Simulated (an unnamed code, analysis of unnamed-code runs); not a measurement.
# Can an added hole hop between Mn atoms in MnCrF5 (Cc)?

Aim: the energy barrier that a trapped hole meets when it moves from one Mn atom to another one nearby in MnCrF5 (Cc). The model is a cell of 56 host atoms.

Main program and level: unnamed code; plane-wave PAW DFT, PBEsol+U; relaxation of all atoms of a supercell at fixed charge in a uniform background; PAW set soft_1.

## 1. The starting structure

The cell holds 56 atoms: 8 Mn, 8 Cr and 40 F. Cell: a = 9.734 Å, b = 8.648 Å, c = 10.702 Å, α = 59.3°, β = 83.2°, γ = 70.9°. It derives from MnCrF5 (space group Cc). Nearest the centre at fractional (0.858, 0.393, 0.357): F31 at 1.79 Å, F28 at 1.81 Å, F55 at 2.20 Å, F43 at 2.24 Å, F35 at 2.30 Å, Cr11 at 2.55 Å, Mn3 at 2.68 Å, Mn4 at 2.68 Å.

Hubbard terms: Mn d 5.0 eV, Cr d 5.0 eV. They were chosen, not fitted, to curb self-interaction in the shells named, the trial site's among them. The two sites are Mn4 and Mn3. The cell's shortest repeat is 8.6 Å. The host's moments were started antiferromagnetic in the unit cell, high spin; both sites carry the same spin direction.

## 2. The cell without the carrier

The neutral cell is relaxed first, from small random displacements, so that bond lengths and moments with the carrier can be set beside those of a relaxed cell without it.

File neutral.relax/input.yaml:

```yaml
crystal:
  lattice:
    - [-3.17025901, 6.30994045, 6.70012765]
    - [5.47307195, -1.0e-08, 6.69617544]
    - [8.64333097, 6.30994046, -0.00395223]
  atoms:
    - { symbol: Mn, position: [0.357731, 0.892657, 0.10733], spin: 5.0 }
    - { symbol: Mn, position: [0.357731, 0.892657, 0.60733], spin: 5.0 }
    - { symbol: Mn, position: [0.857731, 0.392657, 0.10733], spin: 5.0 }
    - { symbol: Mn, position: [0.857731, 0.392657, 0.60733], spin: 5.0 }
    - { symbol: Mn, position: [0.14267, 0.607718, 0.392269], spin: -5.0 }
    - { symbol: Mn, position: [0.14267, 0.607718, 0.892269], spin: -5.0 }
    - { symbol: Mn, position: [0.64267, 0.107718, 0.392269], spin: -5.0 }
    - { symbol: Mn, position: [0.64267, 0.107718, 0.892269], spin: -5.0 }
    - { symbol: Cr, position: [0.250367, 0.249938, 0.25018], spin: 3.0 }
    - { symbol: Cr, position: [0.250367, 0.249938, 0.75018], spin: 3.0 }
    - { symbol: Cr, position: [0.750367, 0.749938, 0.25018], spin: 3.0 }
    - { symbol: Cr, position: [0.750367, 0.749938, 0.75018], spin: 3.0 }
    - { symbol: Cr, position: [-0.00018, 0.000485, -0.000367], spin: -3.0 }
    - { symbol: Cr, position: [-0.00018, 0.000485, 0.499633], spin: -3.0 }
    - { symbol: Cr, position: [0.49982, 0.500485, -0.000367], spin: -3.0 }
    - { symbol: Cr, position: [0.49982, 0.500485, 0.499633], spin: -3.0 }
    - { symbol: F, position: [0.072831, 0.799968, 0.459508] }
    - { symbol: F, position: [0.072831, 0.799968, 0.959508] }
    - { symbol: F, position: [0.572831, 0.299968, 0.459508] }
    - { symbol: F, position: [0.572831, 0.299968, 0.959508] }
    - { symbol: F, position: [0.210737, 0.417066, 0.323364] }
    - { symbol: F, position: [0.210737, 0.417066, 0.823364] }
    - { symbol: F, position: [0.710737, 0.917066, 0.323364] }
    - { symbol: F, position: [0.710737, 0.917066, 0.823364] }
    - { symbol: F, position: [0.426636, 0.701167, 0.039263] }
    - { symbol: F, position: [0.426636, 0.701167, 0.539263] }
    - { symbol: F, position: [0.926636, 0.201167, 0.039263] }
    - { symbol: F, position: [0.926636, 0.201167, 0.539263] }
    - { symbol: F, position: [0.290492, 0.082307, 0.177169] }
    - { symbol: F, position: [0.290492, 0.082307, 0.677169] }
    - { symbol: F, position: [0.790492, 0.582307, 0.177169] }
    - { symbol: F, position: [0.790492, 0.582307, 0.677169] }
    - { symbol: F, position: [0.169624, 0.080391, 0.419661] }
    - { symbol: F, position: [0.169624, 0.080391, 0.919661] }
    - { symbol: F, position: [0.669624, 0.580391, 0.419661] }
    - { symbol: F, position: [0.669624, 0.580391, 0.919661] }
    - { symbol: F, position: [0.330339, 0.419676, 0.080376] }
    - { symbol: F, position: [0.330339, 0.419676, 0.580376] }
    - { symbol: F, position: [0.830339, 0.919676, 0.080376] }
    - { symbol: F, position: [0.830339, 0.919676, 0.580376] }
    - { symbol: F, position: [0.424355, 0.105591, 0.375823] }
    - { symbol: F, position: [0.424355, 0.105591, 0.875823] }
    - { symbol: F, position: [0.924355, 0.605591, 0.375823] }
    - { symbol: F, position: [0.924355, 0.605591, 0.875823] }
    - { symbol: F, position: [0.124355, 0.844389, 0.174134] }
    - { symbol: F, position: [0.124355, 0.844389, 0.674134] }
    - { symbol: F, position: [0.624355, 0.344389, 0.174134] }
    - { symbol: F, position: [0.624355, 0.344389, 0.674134] }
    - { symbol: F, position: [0.075866, 0.392878, 0.125645] }
    - { symbol: F, position: [0.075866, 0.392878, 0.625645] }
    - { symbol: F, position: [0.575866, 0.892878, 0.125645] }
    - { symbol: F, position: [0.575866, 0.892878, 0.625645] }
    - { symbol: F, position: [0.374177, 0.655769, 0.325645] }
    - { symbol: F, position: [0.374177, 0.655769, 0.825645] }
    - { symbol: F, position: [0.874177, 0.155769, 0.325645] }
    - { symbol: F, position: [0.874177, 0.155769, 0.825645] }
basis:
  ecutwfc: 420
  xc_grid: 2
hamiltonian:
  xc: pbesol
  hubbard:
    sites:
      - { species: Mn, l: d, u_eff: 5.0 }
      - { species: Cr, l: d, u_eff: 5.0 }
    projectors: ortho-atomic
  pseudopotentials: { kind: paw, paw: { folder: soft_1 }, xc_functional: pbe }
kpoints:
  mp_grid: { grid: [1, 1, 1] }
magnetization:
  spin_polarized: true
  initial_magnetization: 0
  spin_locking: { lock_magnetization: hard }
scf:
  occupations: { method: fermi_dirac, width: 0.01 }
  max_iter: 120
  lower_state_search: "off"
output:
  forces: true
relax:
  f_tol: 0.02
  max_steps: 70
  random_displacement: { amplitude: 0.04, seed: 3760 }
checkpoint:
  write: "../neutral.relax.run"
  compress: false
  write_wavefunctions: true
  write_every: 100000
```

Launch:

```bash
dft run input.yaml --threads 8 --pin off --max-ram 17899MiB --backend cpu --events-out ev --progress --plain --runs-dir out
```

Numbers of over 12 decimals in the logs are rounded to 6 here.

Output:

```text
[... repeated set-up lines and file paths are left out, and long positions are rounded to six places ...]
Engine: dft, aarch64-unknown-linux-gnu
Pseudopotentials: kind: paw
Pseudopotential: Mn, paw, valence charge 15, recommended cutoff 420 eV (normal), soft_1/Mn.paw
Pseudopotential: Cr, paw, valence charge 14, recommended cutoff 420 eV (normal), soft_1/Cr.paw
Pseudopotential: F, paw, valence charge 7, recommended cutoff 420 eV (normal), soft_1/F.paw
Functional definition: PBEsol
  exchange = pbesol_x
  correlation = pbesol_c
Crystal: 56 atoms, lattice volume = 730.677 Å³
Basis set: ecut = 420 eV, 14247 PW (Γ), exchange–correlation on 144×120×144 points (8 copies of the dense FFT grid, shifted against one another)
Bands: 312, of which v1, the nominal top of the filled ones, is band 256 counted from 1 (255 counted from 0)
Symmetry: 1 space group operations
k-points: 1
Non-local potential: Mn, projectors of the file, l = 0: 3, l = 1: 2, l = 2: 3, l = 3: 1
Non-local potential: Cr, projectors of the file, l = 0: 3, l = 1: 2, l = 2: 3, l = 3: 1
Non-local potential: F, projectors of the file, l = 0: 2, l = 1: 2, l = 2: 1
PAW form: soft (Blöchl's): semilocal exchange-correlation on the pseudo side does not see the compensation charge
PAW frozen core: Mn, regenerated for the run's functional, and the local potential with it (the file was generated under x = pbe(κ = 0.804, μ = 0.219515), c = pbe(β = 0.066725))
PAW frozen core: Cr, regenerated for the run's functional, and the local potential with it (the file was generated under x = pbe(κ = 0.804, μ = 0.219515), c = pbe(β = 0.066725))
[...]
[... 2 atoms left out ...]
  atom  31  F     -0.00095026     0.00023846    -0.00189419
  [... 3 atoms left out ...]
  atom  35  F      0.00082830    -0.00164075    -0.00181152
  [... 7 atoms left out ...]
  atom  43  F     -0.00114372    -0.00213636     0.00021045
  [... 11 atoms left out ...]
  atom  55  F      0.00039951    -0.00028876     0.00019327
  [... 1 atom left out ...]
  max |Σ_I F_I| component: 6.72e-6 eV/Å
--- Band table (eV) ---
  k-point 0 ↑: bands = ["-75.3402", "-75.3393", "-75.3390", "-75.3379", [... 304 left out ...] "11.9046", "11.9282", "12.6808", "12.7390"]
  k-point 0 ↓: bands = ["-75.3403", "-75.3399", "-75.3391", "-75.3376", [... 304 left out ...] "11.9042", "11.9281", "12.6808", "12.7389"]
Occupation matrices written to <dir>
--- Relaxed structure (8 steps of the walk, 7 accepted, 0 SCFs on fresh bases) ---
  F+E_penalty+E_count = -89760.38221852 eV   max|allowed force component| = 3.899e-3 eV/Å
  atoms:
    - { symbol: Mn, position: [0.357613, 0.892887, 0.107094] }
    - { symbol: Mn, position: [0.357601, 0.892830, 0.607132] }
    - { symbol: Mn, position: [0.857571, 0.392872, 0.107134] }
    - { symbol: Mn, position: [0.857551, 0.392846, 0.607119] }
[...]
- { symbol: Cr, position: [0.750500, 0.749916, 0.250276] }
[...]
- { symbol: Cr, position: [1.927444142580074e-5, 0.000354, 0.499763] }
[...]
- { symbol: F, position: [0.573893, 0.298617, 0.461219] }
[...]
- { symbol: F, position: [0.925757, 0.202410, 0.537666] }
    [... 2 atoms left out ...]
    - { symbol: F, position: [0.789535, 0.583638, 0.176174] }
    [... 3 atoms left out ...]
    - { symbol: F, position: [0.670282, 0.579720, 0.420020] }
    [... 7 atoms left out ...]
    - { symbol: F, position: [0.925064, 0.604886, 0.375209] }
    [... 11 atoms left out ...]
    - { symbol: F, position: [0.875259, 0.154342, 0.325065] }
    [... 1 atom left out ...]
[key lines of the parts left out:]
SCF converged after 4 iterations
Magnetization: 0.0000 μB (256.0000 up, 256.0000 down)
Free energy (F): -89760.382219 eV
Fermi energy:    5.246074 (↑ 5.246216, ↓ 5.245940) eV
```

The job ended after 47 s (8 threads of Arm Neoverse V2, shared host; peak memory 1.7 GiB; 5.7 min of CPU time).

The largest displacement from an ideal site is 0.019 Å.

(Part 1 of 3 ends here.)

[Logs are printed without paths, hosts, clocks, repeated set-up lines and the standing remarks that a program may print on its own settings, such as how far it seeks lower states.]

[Hosts, paths, dates, database ids (printed as entryN), source tags and the programs' standing remarks are cut or masked in the printed files.]
